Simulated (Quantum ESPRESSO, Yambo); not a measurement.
# Quasiparticle gap of MoSeS (2H monolayer (Janus)) in Yambo, part 3 of 3

Aim: the G0W0 gap of MoSeS (2H monolayer (Janus)) on PBE, step by step.

Quantum ESPRESSO 7.5 and Yambo 5.3.0; PBE and many-body steps on it, plane waves. Known limits of the many-body steps: not at the basis limit; no spin-orbit coupling.

So far. Step 3 (Bands along the symmetry lines): The gap is 1.560 eV, as in the run before at this level. Step 4 (Empty states on the mesh, 6×6×1 mesh, 90 bands): On this mesh the gap is 1.560 eV.

## (6) Screening and self-energy, 6×6×1 mesh, 90 bands, screening to 108.8 eV

G0W0 replaces the xc potential by the self-energy, built once from these orbitals. Only a window of levels is corrected, while the sums run over the empty bands that the input names.

This step: G0W0 on PBE, plane waves, norm-conserving pseudopotentials.

gw1.in reads:

```
HF_and_locXC
gw0
dyson
ppa
em1d
rim_cut
rim_w
RandQpts= 3000000
RandGvec= 100 RL
CUTGeo= "slab z"
RandGvecW= 9 RL
EXXRLvcs= 104 Ry
VXCRLvcs= 416 Ry
Chimod= "HARTREE"
% BndsRnXp
 1 | 90 |
%
NGsBlkXp= 8 Ry
% LongDrXp
 1 | 1 | 0 |
%
% GbndRnge
 1 | 90 |
%
DysSolver= "n"
ExtendOut
PPAPntXp= 27.21138 eV
% QPkrange
 1 | 1 | 21 | 24 |
 7 | 7 | 21 | 24 |
%
```

Command:

```
OMP_NUM_THREADS=2 mpirun -n 4 yambo -F gw1.in -J gw1 -C gw1 > gw1.log
```

The log of the run:

```text
 Yambo, version 5.3.0

 [02] CORE Variables Setup
 =========================

  [... cell, symmetries and grids as in the set-up ...]

  [02.05] Energies & Occupations
  ==============================

  [X] === General ===
  [X] Electronic Temperature                        :  0.000000  0.000000 [eV K]
  [X] Bosonic    Temperature                        :  0.000000  0.000000 [eV K]
  [X] Finite Temperature mode                       : no
  [X] El. density                                   :  0.30025E+24 [cm-3]
  [X] Fermi Level                                   :  1.149715 [eV]

  [X] === Gaps and Widths ===
  [X] Conduction Band Min                           :  1.559724 [eV]
  [X] Valence Band Max                              :  0.000000 [eV]
  [X] Filled Bands                                  :  22
  [X] Empty Bands                                   :   23   90
  [X] Direct Gap                                    :  1.565663 [eV]
  [X] Direct Gap localized at k                     :   7
  [X] Indirect Gap                                  :  1.559724 [eV]
  [X] Indirect Gap between kpts                     :   1   7
  [X] Last valence band width                       :  0.883112 [eV]
  [X] 1st conduction band width                     :  1.241595 [eV]

 [03] Transferred momenta grid and indexing
 ==========================================

 IBZ Q-points                                      :   7
 BZ  Q-points                                      :   36

 K/Q-points units:
 rlu = crystal or reduced units; cc = cartesian coordinates; iku = interal k-units

 Q [1]          [rlu]:  0.000000  0.000000  0.000000
 Q [2]          [rlu]:  0.37862E-16  0.16667       0.0000
 Q [3]          [rlu]:  0.75723E-16  0.33333       0.0000
 Q [4]          [rlu]: -0.11359E-15 -0.50000       0.0000
 Q [5]          [rlu]:  0.166667  0.166667  0.000000
 Q [6]          [rlu]:  0.166667  0.333333  0.000000
 Q [7]          [rlu]:  0.333333  0.333333  0.000000

 [04] Coloumb potential Random Integration (RIM)
 ===============================================

 Performing RIM of v_slab

  [04.01] RIM initialization
  ==========================

  * Diagonal components only detected *

  8 x (sBL volume)        :  0.055738 [a.u.]
  sBZ random points       :  3000000
  Points outside the sBZ  :  24001124
  RL volume               :  0.250822 [a.u.]
  Integrated volume       :  0.250811 [a.u.]

  [04.02] RIM integrals
  =====================

  Gamma point sphere radius             :  0.046200 [a.u.]
  Points outside the sphere             :  2398760
  [Int_sBZ(q=0) 1/q^2]*(Vol_sBZ)^(-1/3) =:  7.607759
                                 should be <:  7.795600

  Summary of Coulomb integrals for non-metallic bands |Q|[au] RIM/Bare

  Q [1] 0.100000E-4 0.975904 * Q [2] 0.196760 1.060845
  Q [5] 0.340798 1.039458 * Q [3] 0.393519 1.031842
  Q [6] 0.520577 1.019525 * Q [4] 0.590279 1.015691
  Q [7] 0.681596 1.011505
  Non-periodic chartesian directions : none
  Optical renormalization            :  30.23562 [au]
  Polarizability dimension           : length

 [05] Coloumb potential CutOffslab
 =================================

 Cut directionsZ
 Slab Cutoff:Z
 Symmetry test passed : yes

 [06] Dipoles
 ============

  [06.01] Setup: observables and procedures
  =========================================

  [WARNING] [x,Vnl] slows the Dipoles computation. To neglect it rename the ns.kb_pp file

 [07] Dynamic Dielectric Matrix (PPA)
 ====================================

 [WR./gw1//ndb.pp]---------------------------------------------------------------
  Brillouin Zone Q/K grids (IBZ/BZ)                :    7   36    7   36
  RL vectors                                       :  21345 [WF]
  Coulomb cutoff potential                         : slab z
  Electronic Temperature                           :  0.000000 [K]
  Bosonic    Temperature                           :  0.000000 [K]
  PPA    diel. fun.  energies                      : Perdew, Burke & Ernzerhof(X)+Perdew, Burke & Ernzerhof(C)
  wavefunctions                                    : Perdew, Burke & Ernzerhof(X)+Perdew, Burke & Ernzerhof(C)
  Global Gauge                                     : length
  X matrix size                                    :   393
  X band range                                     :    1   90
  X e/h energy range                               : -1.000000 -1.000000 [eV]
  X Time ordering                                  : R
  X Hxc Kernel                                     : HARTREE
  X Drude frequency                                :  0.000000  0.000000
  X poles                                          :  100.0000 [o/o]
  RL vectors in the sum                            :  21345
  [r,Vnl] included                                 : yes
  Field direction                                  :  0.707107E-5  0.707107E-5   0.00000
  BZ energy Double Grid                            : no
  BZ energy DbGd points                            : 0
  BZ Q point size factor                           : -1.000000
  X Optical Averaged directions                    : none

 [08] Local Exchange-Correlation + Non-Local Fock
 ================================================

 [VXC] Plane waves :  141473
 [EXS] Plane waves :  17607

 QP @ state[ 1 ] K range:  1  1
 QP @ state[ 1 ] b range:  21  24
 QP @ state[ 2 ] K range:   7   7
 QP @ state[ 2 ] b range:  21  24

 [xc] Functional : Perdew, Burke & Ernzerhof(X)+Perdew, Burke & Ernzerhof(C)
 [xc] LIBXC used to calculate xc functional
  PP Number of Atomic Species                      :  3
  NLCC RL compoments                               :  141473
  PP Number of Atomic Species                      :  3
  NLCC RL compoments                               :  141473

 [xc] E_xc :  -35.40891 [Ha]
      E_xc :  -70.81782 [Ry]

  Local XC kind (lXC) : Perdew, Burke & Ernzerhof(X)+Perdew, Burke & Ernzerhof(C)
  Non-Local XC kind (nlXC) : Hartree-Fock

  Corrections @ K [1] :  [eV]
 <21|nlXC|21> = -18.01960 -0.35093E-17 <21|lXC|21> = -16.63566  0.000000
 <22|nlXC|22> = -16.25602  0.80340E-17 <22|lXC|22> = -15.27093  0.000000
 <23|nlXC|23> = -11.36122  0.83512E-18 <23|lXC|23> = -15.76191  0.000000
 <24|nlXC|24> = -11.36121 -0.21422E-17 <24|lXC|24> = -15.76191  0.000000

  Corrections @ K [7] :  [eV]
 <21|nlXC|21> = -17.84204  0.78928E-18 <21|lXC|21> = -14.94058  0.000000
 <22|nlXC|22> = -16.80273  0.19949E-16 <22|lXC|22> = -16.37047  0.47204E-16
 <23|nlXC|23> = -13.43332  0.45083E-17 <23|lXC|23> = -17.55881  0.37763E-15
 <24|nlXC|24> = -10.74384 -0.21951E-17 <24|lXC|24> = -15.54066 -0.94408E-16

  [08.01] Hartree-Fock occupations report
  =======================================

  [Hartree-Fock] === General ===
  [Hartree-Fock] Electronic Temperature             :  0.000000  0.000000 [eV K]
  [Hartree-Fock] Bosonic    Temperature             :  0.000000  0.000000 [eV K]
  [Hartree-Fock] Finite Temperature mode            : no
  [Hartree-Fock] El. density                        :  0.30025E+24 [cm-3]
  [Hartree-Fock] Fermi Level                        :  1.149715 [eV]

  [Hartree-Fock] === Gaps and Widths ===
  [Hartree-Fock] Conduction Band Min                :  1.733087 [eV]
  [Hartree-Fock] Valence Band Max                   : -0.241155 [eV]
  [Hartree-Fock] Filled Bands                       :  22
  [Hartree-Fock] Empty Bands                        :   23   90
  [Hartree-Fock] Direct Gap                         :  2.322816 [eV]
  [Hartree-Fock] Direct Gap localized at k          :   5
  [Hartree-Fock] Indirect Gap                       :  1.974241 [eV]
  [Hartree-Fock] Indirect Gap between kpts          :   2   5
  [Hartree-Fock] Last valence band width            :  0.743933 [eV]
  [Hartree-Fock] 1st conduction band width          :  5.468923 [eV]

 [09] Dyson equation: Newton solver
 ==================================

  [09.01] RIM-W interpolation
  ===========================

  [WARNING] RIM-W works only for 2D semiconductors with slab cutoff
  Found compatible q grid: 2D
  q_min[ 1 ]:  0.16667      0.46161E-11   0.0000     [rlu]
   0.166667  0.083333  0.000000 [iku]
  q_min[ 2 ]:  0.37862E-16  0.16667       0.0000     [rlu]
   0.37862E-16  0.16667       0.0000     [iku]
  G-vectors :   9
  G-vectors loaded:   63
  Number of interpolated frequencies:  2

  Evaluating coefficients q = 0
  Evaluating coefficients q = 0

  [09.02] RIM-W integrals
  =======================

  8 x (sBL volume)        :  0.055738 [a.u.]
  sBZ random points       :  3000000
  Points outside the sBZ  :  24001124
  RL volume               :  0.250822 [a.u.]
  Integrated volume       :  0.250811 [a.u.]

  [09.03] RIM integrals
  =====================

  Comparison between head Wc = W - v averages: < Wc > [au] RIM-W/RIM

   < -Wc [Q = 1] > 0.426327E-1 0.648316E-4 * < -Wc [Q = 2] > 0.005439 0.005231
   < -Wc [Q = 3] > 0.949170E-3 0.930398E-3 * < -Wc [Q = 4] > 0.320074E-3 0.316657E-3
   < -Wc [Q = 5] > 0.001383 0.001349 * < -Wc [Q = 6] > 0.452485E-3 0.447331E-3
   < -Wc [Q = 7] > 0.215458E-3 0.214013E-3

  Comparison between head Wc = W - v averages: < Wc > [au] RIM-W/RIM

   < -Wc [G = 1,G`=0] > 0.426327E-1 0.648316E-4 * < -Wc [G = 2,G`=0] >-0.002815 0.000000
   < -Wc [G = 3,G`=0] >-0.002815 0.000000 * < -Wc [G = 4,G`=0] > 0.221519E-4  0.00000
   < -Wc [G = 5,G`=0] > 0.221502E-4  0.00000 * < -Wc [G = 6,G`=0] > 0.175567E-3  0.00000
   < -Wc [G = 7,G`=0] > 0.175567E-3  0.00000 * < -Wc [G = 8,G`=0] >-0.338459E-4  0.00000
   < -Wc [G = 9,G`=0] >-0.338454E-4  0.00000

 [10] G0W0 (W PPA)
 =================

 [  GW  ] Bands range     :    1   90
 [GW/PPA] G damping       :  0.100000 [eV]

 QP @ state[ 1 ] K range:  1  1
 QP @ state[ 1 ] b range:  21  24
 QP @ state[ 2 ] K range:   7   7
 QP @ state[ 2 ] b range:  21  24

  Sc/G bands                                       :    1   90
  Sc/G damping                                     :  0.100000 ev
  Sc bands terminator                              : no
  Sx RL components                                 :  17607

  QP @ state[ 1 ] K range                          :  1  1
  QP @ state[ 1 ] b range                          :  21  24
  QP @ state[ 2 ] K range                          :   7   7
  QP @ state[ 2 ] b range                          :  21  24
  GF energies kind                                 : Perdew, Burke & Ernzerhof(X)+Perdew, Burke & Ernzerhof(C)
  GF WF`s kind                                     : Perdew, Burke & Ernzerhof(X)+Perdew, Burke & Ernzerhof(C)
  Xs energies kind                                 : Perdew, Burke & Ernzerhof(X)+Perdew, Burke & Ernzerhof(C)
  Xs WF`s kind                                     : Perdew, Burke & Ernzerhof(X)+Perdew, Burke & Ernzerhof(C)

 [14] Game Over & Game summary
```

Numbers from this step:

```yaml
g0w0_gap_on_the_points_computed: 2.430 eV
starting_gap_on_the_mesh: 1.560 eV
k_of_the_valence_top: 0.3333, 0.3333, 0
k_of_the_conduction_bottom: 0.3333, 0.3333, 0
least_direct_g0w0_gap_on_the_computed_points: 2.430 eV
z_at_the_valence_top: 0.7376
z_at_the_conduction_bottom: 0.7319
```

The gap on the mesh goes from 1.56 eV to 2.43 eV, a correction of +0.87 eV.

Limits: finite bands, cutoff and mesh; no spin-orbit coupling. v1 is the top filled band, c1 the lowest empty one. The levels before and after the correction (eV, zero at the valence-band top of each column):

|  | conduction bottom | valence top |
| --- | --- | --- |
| Kohn-Sham | 1.56 | 0.00 |
| G0W0 | 2.43 | 0.00 |

|  | level | energy (eV) |
| --- | --- | --- |
| Kohn-Sham | (0.333 0.333 0) v2 | -2.089 |
| Kohn-Sham | (0.333 0.333 0) v1 | -0.006 |
| Kohn-Sham | (0.333 0.333 0) c1 | 1.560 |
| Kohn-Sham | (0.333 0.333 0) c2 | 2.838 |
| G0W0 | (0.333 0.333 0) v2 | -2.567 |
| G0W0 | (0.333 0.333 0) v1 | 0.000 |
| G0W0 | (0.333 0.333 0) c1 | 2.430 |
| G0W0 | (0.333 0.333 0) c2 | 3.621 |

## (7) Where the time went

Times are wall times on the hardware named with each run, good to a factor of about two.

| step | time | memory (GiB) |
| --- | --- | --- |
| ground state | 18 s | 1.4 |
| bands along the symmetry lines | 6.5 s | 1.1 |
| empty states on the mesh | 8.4 s | 1.1 |

## (8) What came out

| Property | Result |
| --- | --- |
| PBE gap | 1.56 eV, indirect (only 6 meV under the direct gap) |
| G0W0 gap on the mesh | 2.43 eV |
| GW settings | 6×6×1 mesh, 90 bands, screening to 108.8 eV, Godby-Needs plasmon pole |
| known limits | not at the basis limit; no spin-orbit coupling |

**Reading.** G0W0 moves the gap on the mesh from 1.56 eV to 2.43 eV (+0.87 eV), with Z of 0.74 and 0.73 at the edges. Only 2 of the mesh's irreducible points were corrected, so a valley elsewhere could overtake. The dearest step here is «screening and self-energy». Against experiment, by G0W0@PBE: the direct gap of 2.43 eV lies +0.68 eV from the measured 1.755 eV (exciton, 77 K, on SiO2/Si, 2021). An exciton line or allowed optical edge lies below the quasiparticle gap by the binding energy; a forbidden edge can push the onset above it. The computed sheet is free-standing; a substrate or cover screens it further and lowers both gap and binding, while the exciton line moves little. The calculation has static nuclei and no excitons; a measured gap holds zero-point and thermal motion, which mostly lowers it. Bands and cutoff are finite, so the gap is not at the basis limit. The miss can reach some tenths of an eV and take either sign; the mesh is an error of its own. In the G0W0 run levels were corrected at 2 k points alone, so a gap called «on the mesh» is the least over those, and an edge elsewhere would be missed. The many-body steps are scalar-relativistic: spin-orbit coupling is not in them.

[Paths, hosts, dates, memory and timing lines, banners, echoed tables and standing remarks are left out of the program output.]

[Logs are printed without paths, hosts, clocks, repeated set-up lines and the standing remarks that a program may print on its own settings, such as how far it seeks lower states.]

[Runs of the session that timed out or met a known fault of the program may be left out.]

[Hosts, paths, dates, database ids (printed as entryN), source tags and the programs' standing remarks are cut or masked in the printed files.]
